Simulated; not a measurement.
## Stack of 1T-PtSSe under Ga2Se2, shifted by a third of the diagonal in a perpendicular field

What dipole does a perpendicular field induce in the stack of 1T-PtSSe under Ga2Se2, shifted by a third of the diagonal, and does the gap follow? A positive field points along +c.

Main program and level: unnamed code; plane-wave DFT, PBE-D3(BJ), built-in PAW.

**1. The starting structure**

The cell holds 7 atoms: 3 Se, 1 Pt, 1 S and 2 Ga. Its edges and angles: a = 3.741 Å, b = 3.741 Å, c = 50.442 Å, α = 90.0°, β = 90.0°, γ = 120.0°. Regions: layer 1: 1T-PtSSe, 3 atoms (1 Se, 1 Pt and 1 S); layer 2: Ga2Se2, 4 atoms (2 Se and 2 Ga). Vacuum lies along c.

**2. Relaxation**

The starting cell is a guess, so the in-plane lattice and the atoms are relaxed first, with the slab cut off from its images along the normal.

input.yaml reads:

```yaml
crystal:
  lattice:
    - [3.741, 0.0, 0.0]
    - [-1.8705, 3.2398010356, 0.0]
    - [0.0, 0.0, 50.4415126246]
  atoms:
    - { symbol: Se, position: [0.6666666667, 0.3333333333, 0.4034375446] }
    - { symbol: Pt, position: [0.0, 0.0, 0.4277821844] }
    - { symbol: S, position: [0.3333333333, 0.6666666667, 0.4455141505] }
    - { symbol: Se, position: [0.6666666667, 0.3333333333, 0.5059802198] }
    - { symbol: Ga, position: [0.3333333333, 0.6666666667, 0.5270849099] }
    - { symbol: Ga, position: [0.3333333333, 0.6666666667, 0.5754577653] }
    - { symbol: Se, position: [0.6666666667, 0.3333333333, 0.5965624554] }
  periodic: [true, true, false]
kpoints:
  mp_grid: { grid: [12, 12, 1] }
hamiltonian:
  xc: pbe
  dispersion: d3bj
scf:
  occupations: { method: fermi_dirac, width: 0.05 }
  convergence: { dr2_threshold: 1.0e-09 }
relax:
  f_tol: 0.004
  max_steps: 90
  cell: {}
output:
  write_potential: true
  write_density: true
  volumetric_format: npy
```

Run with:

```bash
> dft run input.yaml --threads 4 --pin off --max-ram 8192MiB --backend cpu --events-out ev --progress --plain --runs-dir out
```

Numbers of over 12 decimals in the logs are rounded to 6 here.

The log of the run:

```text
Warning: relax.cell: scf.convergence.dr2_threshold = 1e-9 eV is looser than the 1.7961276069e-10 eV advised for a relaxation that steers and ends on the stress (1e-10 eV for each atom of the cell: 7, times the square of relax.cell.stress_2d_tol = 0.05 N/m over 19.7 Å (the atoms' height at the walk's start and 5 Å past either face), 2.533e-2 GPa, over a crystal's default 0.05). What an SCF threshold leaves in a stress goes as its square root, and in the free energy as the threshold itself, and one threshold admits the most on a small cell: [figures from the program's tests cut] Set scf.convergence.dr2_threshold to 1.7961276069e-10 eV or tighter. [rest of the remark cut]
Engine: dft, x86_64-unknown-linux-gnu
Pseudopotentials: kind: paw
Pseudopotential: Se, paw, valence charge 16, recommended cutoff 420 eV (normal), Se.paw
Pseudopotential: Pt, paw, valence charge 18, recommended cutoff 420 eV (normal), Pt.paw
Pseudopotential: S, paw, valence charge 6, recommended cutoff 420 eV (normal), S.paw
Pseudopotential: Ga, paw, valence charge 13, recommended cutoff 420 eV (normal), Ga.paw
Functional definition: PBE
  parameter kappa = 0.804
  parameter beta = 0.066725
  exchange = pbe_x(kappa = kappa, mu = beta*pi^2/3)
  correlation = pbe_c(beta = beta)
Crystal: 7 atoms, lattice volume = 611.356 Å³
Basis set: ecut = 420 eV, 11965 PW (Γ), exchange–correlation on 54×54×720 points (8 copies of the dense FFT grid, shifted against one another)
Bands: 59, of which v1, the nominal top of the filled ones, is band 49 counted from 1 (48 counted from 0)
Symmetry: 6 space group operations
Space group: P3m1 (ITA 156), of the structure as read, at distance tolerance 8.5e-5 Å
k-points: 19 of 144 (time reversal used)
Non-local potential: Se, projectors of the file, l = 0: 2, l = 1: 2, l = 2: 3, l = 3: 1
Non-local potential: Pt, projectors of the file, l = 0: 3, l = 1: 2, l = 2: 2, l = 3: 1
Non-local potential: S, projectors of the file, l = 0: 2, l = 1: 2, l = 2: 2
Non-local potential: Ga, projectors of the file, l = 0: 2, l = 1: 2, l = 2: 3, l = 3: 1
PAW form: soft (Blöchl's): semilocal exchange-correlation on the pseudo side does not see the compensation charge
PAW one-centre angular grid: Se, 590 points (default); XC on 64 Gauss nodes
PAW one-centre angular grid: Pt, 590 points (default); XC on 64 Gauss nodes
PAW one-centre angular grid: S, 110 points (default); XC on 64 Gauss nodes
PAW one-centre angular grid: Ga, 590 points (default); XC on 64 Gauss nodes
Initial density: superposition of atomic densities (neutral atoms: chi_scale 0, normalization atom), corrected by the library's trained network
Initial wavefunctions: pseudopotential atomic-orbital guess
Functional: x = pbe(κ = 0.804, μ = 0.219515), c = pbe(β = 0.066725)
SCF iter   1: F=—  HF=-37403.280283 eV  |F-HF|=—  |Δ(HF+E_count)|=         —  Δρ=1.69e-3  dr2=8.01e-2  ethr=1.77e-3  ⟨swp⟩=13.0  Hψ=6205  notcnv=0  defer=27
preconditioner: auto → Resta (q_TF=auto, 2.011 Å⁻¹)  ε∞=1.8  [insulator: Δε(μ)=0.871 eV  Ē_g=12.787 eV  σ=0.050 eV  W_gap=1.00  n_scr=86 (ndim 8)  ℏωp=11.6 eV  f_vac=0.737  D(μ)=0.00/eV (n_scr^D=0)  ε∞_Penn≈1.8  vacuum switching on, ρ_ref=1.2e-2 e/Å³]
SCF iter   2: F=—  HF=-37403.291235 eV  |F-HF|=—  |Δ(HF+E_count)|=   1.10e-2  Δρ=1.83e-3  dr2=1.97e-1  ethr=8.17e-5  ⟨swp⟩=4.5  Hψ=2968  notcnv=0  defer=54
preconditioner: auto → LDOS  [insulator: Δε(μ)=0.437 eV  Ē_g=12.693 eV  σ=0.050 eV  W_gap=0.97  n_scr=86 (ndim 8)  ℏωp=11.6 eV  f_vac=0.737  D(μ)=0.08/eV (n_scr^D=2)  ε∞_Penn≈1.8  β→1.0]
SCF iter   3: F=—  HF=-37403.277522 eV  |F-HF|=—  |Δ(HF+E_count)|=   1.37e-2  Δρ=9.73e-4  dr2=3.03e-2  ethr=8.17e-5  ⟨swp⟩=4.4  Hψ=2065  notcnv=0  defer=51
SCF iter   4: F=—  HF=-37403.273466 eV  |F-HF|=—  |Δ(HF+E_count)|=   4.06e-3  Δρ=2.83e-4  dr2=2.97e-3  ethr=3.09e-5  ⟨swp⟩=3.1  Hψ=2006  notcnv=0  defer=45
SCF iter   5: F=—  HF=-37403.272948 eV  |F-HF|=—  |Δ(HF+E_count)|=   5.18e-4  Δρ=8.79e-5  dr2=1.90e-4  ethr=3.03e-6  ⟨swp⟩=2.6  Hψ=1650  notcnv=0  defer=45
SCF iter   6: F=—  HF=-37403.272934 eV  |F-HF|=—  |Δ(HF+E_count)|=   1.44e-5  Δρ=3.33e-5  dr2=9.32e-6  ethr=1.94e-7  ⟨swp⟩=3.2  Hψ=1955  notcnv=0  defer=45
SCF iter   7: F=—  HF=-37403.272873 eV  |F-HF|=—  |Δ(HF+E_count)|=   6.09e-5  Δρ=1.40e-5  dr2=2.56e-6  ethr=9.51e-9  ⟨swp⟩=3.3  Hψ=2202  notcnv=0  defer=45
SCF iter   8: F=—  HF=-37403.272912 eV  |F-HF|=—  |Δ(HF+E_count)|=   3.93e-5  Δρ=5.01e-6  dr2=3.69e-7  ethr=2.62e-9  ⟨swp⟩=2.7  Hψ=1653  notcnv=0  defer=45
SCF iter   9: F=—  HF=-37403.272912 eV  |F-HF|=—  |Δ(HF+E_count)|=   1.44e-7  Δρ=2.33e-6  dr2=6.38e-8  ethr=3.77e-10  ⟨swp⟩=3.1  Hψ=1956  notcnv=0  defer=45
SCF iter  10: F=—  HF=-37403.272912 eV  |F-HF|=—  |Δ(HF+E_count)|=   4.48e-8  Δρ=1.09e-6  dr2=1.30e-8  ethr=6.51e-11  ⟨swp⟩=2.9  Hψ=2026  notcnv=0  defer=45
SCF iter  11: F=—  HF=-37403.272912 eV  |F-HF|=—  |Δ(HF+E_count)|=   1.80e-8  Δρ=3.51e-7  dr2=1.91e-9  ethr=1.33e-11  ⟨swp⟩=2.9  Hψ=1969  notcnv=0  defer=45
SCF iter  12: F=-37403.272912 eV  HF=-37403.272912 eV  |F-HF|=1.44e-9  |Δ(HF+E_count)|=   4.90e-9  Δρ=9.99e-8  dr2=8.08e-11  ethr=1.02e-12  ⟨swp⟩=11.1  Hψ=7809  notcnv=0
SCF 1 converged in 12 iterations: F = -37403.272912 eV  dr2 = 8.08e-11
  greatest PAW one-centre occupation: 1.000 electrons in one spin orbital (limit 2), on the Pt atom at site 1 (counted from 0), in its partial waves of l = 0
relax step   1: F+E_penalty+E_count = -37403.27291214 eV  Δ(F+E_penalty+E_count) = +0.000e0 eV  max|allowed force component| = 2.698e0 eV/Å  Δτ_max = 0.0000 Å  P = +6.269 N/m  Ω = 611.356 Å³  fix = [c, alpha, beta]  reactions: c +0.000 N/m  (12 SCF iters, accepted)
Crystal: 7 atoms, lattice volume = 608.846 Å³
Basis set: ecut = 420 eV, 11953 PW (Γ), exchange–correlation on 54×54×720 points (8 copies of the dense FFT grid, shifted against one another)
Initial density: handed on by an earlier stage of this run
Initial wavefunctions: those handed on with the density
iter 1 solved again at ethr=1.67e-4 eV; its pass at ethr=3.10e-3 eV (dr2=1.64e-1 eV) is discarded
SCF iter   1: F=—  HF=-37403.794620 eV  |F-HF|=—  |Δ(HF+E_count)|=         —  Δρ=5.24e-3  dr2=1.50e-1  ethr=1.67e-4  ⟨swp⟩=4.3  Hψ=5430  notcnv=0
preconditioner: auto → Resta (q_TF=auto, 2.012 Å⁻¹)  ε∞=1.9  [insulator: Δε(μ)=0.721 eV  Ē_g=12.476 eV  σ=0.050 eV  W_gap=1.00  n_scr=86 (ndim 8)  ℏωp=11.7 eV  f_vac=0.732  D(μ)=0.00/eV (n_scr^D=0)  ε∞_Penn≈1.9  vacuum switching on, ρ_ref=1.1e-2 e/Å³]
SCF iter   2: F=—  HF=-37403.805452 eV  |F-HF|=—  |Δ(HF+E_count)|=   1.08e-2  Δρ=3.51e-3  dr2=4.05e-1  ethr=1.53e-4  ⟨swp⟩=4.9  Hψ=3125  notcnv=0  defer=28  recentre
[...]
relax step   3: F+E_penalty+E_count = -37403.78764823 eV  Δ(F+E_penalty+E_count) = -1.727e-2 eV  max|allowed force component| = 5.790e-2 eV/Å  Δτ_max = 0.0870 Å  P = -0.461 N/m  Ω = 600.854 Å³  energy of the carried Pulay correction = +5.573e-4 eV  fix = [c, alpha, beta]  reactions: c -0.000 N/m  (14 SCF iters, accepted)
[...]
relax step   4: F+E_penalty+E_count = -37403.78841898 eV  Δ(F+E_penalty+E_count) = -7.707e-4 eV  max|allowed force component| = 1.170e-2 eV/Å  Δτ_max = 0.0074 Å  P = -0.059 N/m  Ω = 598.927 Å³  energy of the carried Pulay correction = +6.606e-4 eV  fix = [c, alpha, beta]  reactions: c -0.000 N/m  (10 SCF iters, accepted)
[...]
relax step   5: F+E_penalty+E_count = -37403.78842212 eV  Δ(F+E_penalty+E_count) = -3.138e-6 eV  max|allowed force component| = 5.702e-3 eV/Å  Δτ_max = 0.0130 Å  P = -0.009 N/m  Ω = 598.647 Å³  energy of the carried Pulay correction = +6.756e-4 eV  fix = [c, alpha, beta]  (11 SCF iters, rejected (line search))
[...]
relax step   6: F+E_penalty+E_count = -37403.78846138 eV  Δ(F+E_penalty+E_count) = -4.240e-5 eV  max|allowed force component| = 1.043e-3 eV/Å  Δτ_max = 0.0034 Å  P = -0.002 N/m  Ω = 598.721 Å³  energy of the carried Pulay correction = +6.717e-4 eV  fix = [c, alpha, beta]  reactions: c -0.000 N/m  (10 SCF iters, accepted)
Basis set: ecut = 420 eV, 11773 PW (Γ), exchange–correlation on 50×50×720 points (8 copies of the dense FFT grid, shifted against one another)
Initial wavefunctions: pseudopotential atomic-orbital guess (no wavefunctions were taken with the density)
iter 1 solved again at ethr=5.23e-7 eV; its pass at ethr=3.10e-3 eV (dr2=5.12e-4 eV) is discarded
SCF iter   1: F=—  HF=-37403.787858 eV  |F-HF|=—  |Δ(HF+E_count)|=         —  Δρ=1.45e-5  dr2=2.54e-7  ethr=5.23e-7  ⟨swp⟩=5.8  Hψ=10838  notcnv=0
eigensolver tolerance schedule: the retry pair's looser diagonalisation over-reported the residual by 2012.78 of it (diagonalisation noise at 0.51 of the residual, at the tolerance the schedule requests for it); recorded, not acted on — ethr = c·dr2/N_el stays at c = 1.0e-1
preconditioner: auto → Resta (q_TF=auto, 2.018 Å⁻¹)  ε∞=1.9  [insulator: Δε(μ)=0.945 eV  Ē_g=12.501 eV  σ=0.050 eV  W_gap=1.00  n_scr=74 (ndim 8)  ℏωp=11.8 eV  f_vac=0.729  D(μ)=0.00/eV (n_scr^D=0)  ε∞_Penn≈1.9  vacuum switching on, ρ_ref=1.1e-2 e/Å³]
SCF iter   2: F=—  HF=-37403.787843 eV  |F-HF|=—  |Δ(HF+E_count)|=   1.52e-5  Δρ=1.02e-5  dr2=2.64e-7  ethr=2.60e-10  ⟨swp⟩=4.8  Hψ=3586  notcnv=0
SCF iter   3: F=—  HF=-37403.787843 eV  |F-HF|=—  |Δ(HF+E_count)|=   7.67e-8  Δρ=4.56e-6  dr2=5.38e-7  ethr=2.60e-10  ⟨swp⟩=2.4  Hψ=1732  notcnv=0
SCF iter   4: F=—  HF=-37403.787843 eV  |F-HF|=—  |Δ(HF+E_count)|=   2.01e-8  Δρ=3.35e-6  dr2=7.10e-7  ethr=2.60e-10  ⟨swp⟩=3.0  Hψ=1758  notcnv=0
SCF iter   5: F=—  HF=-37403.787843 eV  |F-HF|=—  |Δ(HF+E_count)|=   4.78e-8  Δρ=1.45e-6  dr2=1.00e-7  ethr=2.60e-10  ⟨swp⟩=2.2  Hψ=1540  notcnv=0
SCF iter   6: F=—  HF=-37403.787843 eV  |F-HF|=—  |Δ(HF+E_count)|=   1.02e-8  Δρ=4.29e-7  dr2=8.23e-9  ethr=1.02e-10  ⟨swp⟩=1.9  Hψ=1464  notcnv=0
SCF iter   7: F=-37403.787843 eV  HF=-37403.787843 eV  |F-HF|=7.79e-10  |Δ(HF+E_count)|=  2.40e-10  Δρ=2.78e-7  dr2=5.37e-10  ethr=1.02e-12  ⟨swp⟩=14.3  Hψ=9687  notcnv=0
SCF 7 converged in 7 iterations: F = -37403.787843 eV  dr2 = 5.37e-10
relax step   7: F+E_penalty+E_count = -37403.78784334 eV  Δ(F+E_penalty+E_count) = +6.180e-4 eV  max|allowed force component| = 1.069e-3 eV/Å  Δτ_max = 0.0000 Å  P = -0.004 N/m  Ω = 598.721 Å³  fix = [c, alpha, beta]  reactions: c -0.000 N/m  stress off target by 4.47e-3 N/m on what of the cell is left free  SCF on the basis re-selected at this cell (its energy is not comparable with the rows above)  (7 SCF iters)
basis re-selected at this cell: Δ(F+E_penalty+E_count) = +6.180e-4 eV, ΔP = -0.002 N/m vs the last step (what re-selecting the basis moved, of the pressure what is left beyond the Pulay correction that the steps carried, after the strain that the cell walked since its last selection, with what the two solves' SCF thresholds leave and, on support functions, any second-order correction that the steps lacked; it is no measure of the basis error at this ecutwfc). The dense FFT grid was sized anew with the basis: this SCF ran on 25×25×360 points, the steps before it on 27×27×360, so part of this shift can come from that change (see relax.cell in the input reference). [rest of the remark cut]
WARN: The output density's exchange-correlation potential varies sharply where the density is thin. Do not read a vacuum level from v_tot or v_xc, or from such a field of the output density. On a cell that repeats whose density bears no net charge and no dipole along the vacuum's axis use v_es (v_loc + v_h of the components); under efield.dipole_correction with no amplitude use v_es + v_field, which holds any externa [...]
SCF converged after 7 iterations
Free energy (F): -37403.787843 eV
Harris-Foulkes:  -37403.787843 eV  (|F-HF|=7.79e-10)
Internal energy: -37403.787830 eV  (E = F + TS)
E sigma→0 (E₀):  -37403.787837 eV
Entropy (-TS):   -0.000013 eV (-0.002 meV/atom)
Fermi energy:    -4.731697 eV
--- Per-component energies (eV) ---
  E_band       = -2960.000170
  E_kinetic    = 1329.356433
  E_local      = -624762.782813  (includes V_loc(G=0)·N_el)
  E_nonlocal   = -710.174582
  E_hartree    = 311221.142008
  E_xc         = -809.279732
  E_vxc        = -800.137193  (∫ρ·V_xc dr)
  E_paw        = -19765.288643  (= ΣΔE_a)
  E_vpaw       = -458.542182  (= ΣTr[D̂ρ^β])
  E_aug_tail   = -0.001773  (compensation charges beyond the density's cutoff)
  E_ewald      = 296095.345563
  E_disp       = -2.104292  (pairwise vdW)
  E_smearing   = -0.000013  (= −TS)
  E_closure    = -0.000000  (closes the sum)
  Σ components = -37403.787843   (vs F -37403.787843, Δ=0.00e0)
--- Forces (eV/Å), atoms counted from 1 ---
  atom   1  Se    -0.00000000    -0.00000000     0.00015970
  atom   2  Pt     0.00000000     0.00000000    -0.00106935
  atom   3  S      0.00000000     0.00000000    -0.00014499
  atom   4  Se    -0.00000000    -0.00000000     0.00061715
  atom   5  Ga     0.00000000     0.00000000    -0.00024145
  atom   6  Ga     0.00000000     0.00000000     0.00053145
  atom   7  Se    -0.00000000    -0.00000000     0.00014692
  max |Σ_I F_I| component: 5.66e-7 eV/Å
--- 2D stress c σ (N/m, compression-positive) ---
       -0.004466      -0.000000       0.000000
       -0.000000      -0.004466       0.000000
        0.000000       0.000000      -0.000000
  P = ½ c Tr σ = -0.0045 N/m
--- Band table (eV; the first three rows and the last of 19) ---
  k-point 0: bands = [... 45 lower, -5.9779, -5.8733, -5.8733, -5.3728, -3.0943, -2.8536, -2.8536, -2.2909, ... 6 higher]
  k-point 1: bands = [... 45 lower, -6.0978, -6.0561, -5.9662, -5.2382, -3.3075, -2.9656, -2.6538, -1.8436, ... 6 higher]
  k-point 2: bands = [... 45 lower, -6.2196, -6.0819, -6.0596, -5.2753, -4.0218, -3.1709, -2.2079, -2.0145, ... 6 higher]
  k-point 18: bands = [... 45 lower, -7.2913, -7.1779, -6.8347, -6.5735, -4.2060, -3.6432, -3.1671, -2.1487, ... 6 higher]
  the weakly bound empty levels are not read free of the cell's end (no_gap_told)
--- Relaxed structure (6 steps of the walk, 5 accepted, 1 SCFs on fresh bases) ---
  F+E_penalty+E_count = -37403.78784334 eV   max|allowed force component| = 1.069e-3 eV/Å   (the final SCF, on the basis selected at the relaxed cell)
  cell:  # Å, volume = 598.7207 Å³
    - [3.702140, 0, 0]
    - [-1.851070, 3.206147, 0]
    - [0, 0, 50.4415126246]
  atoms:
    - { symbol: Se, position: [0.666667, 0.333333, 0.399528] }
    - { symbol: Pt, position: [0, 0, 0.425466] }
    - { symbol: S, position: [0.333333, 0.666667, 0.448603] }
    - { symbol: Se, position: [0.666667, 0.333333, 0.503904] }
    - { symbol: Ga, position: [0.333333, 0.666667, 0.527823] }
    - { symbol: Ga, position: [0.333333, 0.666667, 0.576231] }
    - { symbol: Se, position: [0.666667, 0.333333, 0.600263] }
```

The job ended after 8.2 min (4 threads of Intel Xeon at 2.50GHz (Skylake/Cascade Lake), shared host; peak memory 1.4 GiB; 25 min of CPU time).

The steps of the relaxation:

```csv
step,energy less that of the first step (eV),largest force component (eV/Å),volume (Å³)
1,0.0000,2.6978,611.36
2,-0.4975,0.2040,608.85
3,-0.5147,0.0579,600.85
4,-0.5155,0.0117,598.93
5,-0.5155,0.0057,598.65
6,-0.5155,0.0010,598.72
7*,-0.5149,0.0011,598.72
```

Relaxation steps marked * repeat the geometry before them on a plane-wave basis chosen anew for their cell, so energy and pressure can jump there. Relaxation step 5 was tried and not accepted.

Forces are held to the 6 operations that the run works with; a distortion that breaks them can't arise in this run.

```csv
cell as run,before,after,change
a (Å),3.741,3.702,-1.0 %
b (Å),3.741,3.702,-1.0 %
```

The atoms that moved most (Å, along periodic axes as changes of fractional coordinates times the final cell, across vacuum about the mean position):

```csv
atom,dx,dy,dz,length
Se1,0.000,0.000,-0.197,0.197
Se7,0.000,0.000,0.187,0.187
S3,0.000,0.000,0.156,0.156
Pt2,0.000,0.000,-0.117,0.117
Se4,0.000,0.000,-0.105,0.105
Ga6,0.000,0.000,0.039,0.039
Ga5,0.000,0.000,0.037,0.037
```

Final coordinates:

```cif
data_structure
_symmetry_space_group_name_H-M 'P 1'
_symmetry_Int_Tables_number 1
_cell_length_a 3.7021
_cell_length_b 3.7021
_cell_length_c 50.4415
_cell_angle_alpha 90.000
_cell_angle_beta 90.000
_cell_angle_gamma 120.000
_cell_volume 598.72
loop_
_atom_site_label
_atom_site_type_symbol
_atom_site_fract_x
_atom_site_fract_y
_atom_site_fract_z
_atom_site_occupancy
Se1 Se 0.66667 0.33333 0.39953 1
Pt2 Pt 0.00000 0.00000 0.42547 1
S3 S 0.33333 0.66667 0.44860 1
Se4 Se 0.66667 0.33333 0.50390 1
Ga5 Ga 0.33333 0.66667 0.52782 1
Ga6 Ga 0.33333 0.66667 0.57623 1
Se7 Se 0.66667 0.33333 0.60026 1
```

The lattice constant a goes from 3.741 to 3.702 Å.

(Continued in part 2 of 2.)

[Logs are printed without paths, hosts, clocks, repeated set-up lines and the standing remarks that a program may print on its own settings, such as how far it seeks lower states.]

[Hosts, paths, dates, database ids (printed as entryN), source tags and the programs' standing remarks are cut or masked in the printed files.]

[Maps of the electrostatic potential energy from the program leave out the sawtooth potential of an applied field or a dipole correction, so their vacuum need not be flat; planar profiles and work functions include it.]
